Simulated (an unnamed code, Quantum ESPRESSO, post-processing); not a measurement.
Entries from a set of simulations; values are calculated unless marked as measured.

```
! title: Ga chain with one bond drawn out by 0.3 Å: ballistic transmission
! method: plane-wave DFT, PBE, GBRV ultrasoft pseudopotentials (and 3 further levels or steps)
! program: Quantum ESPRESSO 7.5, the unnamed code and post-processing
! settings of one run: cutoff 34 Ry, smearing, Marzari-Vanderbilt smearing, smearing width 0.01 Ry, SCF threshold 1.00e-7 Ry, gbrv-pbe-1.5 potentials, 1×1×3 k-mesh, mpi ranks 2, pools 1, omp threads 1
! notes: The geometry is as built, not relaxed, and the leads are short.
! conductance from T at the Fermi level, a cell (G₀ = 2e²/h): 2.89 G₀
! lead channels per spin: 3.00
! the same conductance by the unnamed code: 2.84 G₀
CELL_PARAMETERS angstrom
7.50000 0.00000 0.00000
0.00000 7.50000 0.00000
0.00000 0.00000 25.80000
ATOMIC_POSITIONS crystal
Ga 0.50000 0.50000 0.00000
Ga 0.50000 0.50000 0.09884
Ga 0.50000 0.50000 0.19767
Ga 0.50000 0.50000 0.29651
Ga 0.50000 0.50000 0.39535
Ga 0.50000 0.50000 0.50581
Ga 0.50000 0.50000 0.60465
Ga 0.50000 0.50000 0.70349
Ga 0.50000 0.50000 0.80233
Ga 0.50000 0.50000 0.90116
```

Measured cost of this study's runs, whether or not they are used above (PBE, Ga, 10 atoms), on shared hosts:

| program | run | k-mesh | cutoff | hardware | runs | wall time |
| --- | --- | --- | --- | --- | --- | --- |
| unnamed code | SCF and transmission | 1×1×4 | 420 eV | 2 threads of Arm Neoverse V2 | 1 | 51 s |

Each time is that of one step. Some steps read the files of earlier runs, which need not all be listed here.

[Logs are printed without paths, hosts, clocks, repeated set-up lines and the standing remarks that a program may print on its own settings, such as how far it seeks lower states.]

[Hosts, paths, dates, database ids (printed as entryN), source tags and the programs' standing remarks are cut or masked in the printed files.]

[Maps of the electrostatic potential energy from the unnamed code leave out the sawtooth potential of an applied field or a dipole correction, so their vacuum need not be flat; planar profiles and work functions include it.]
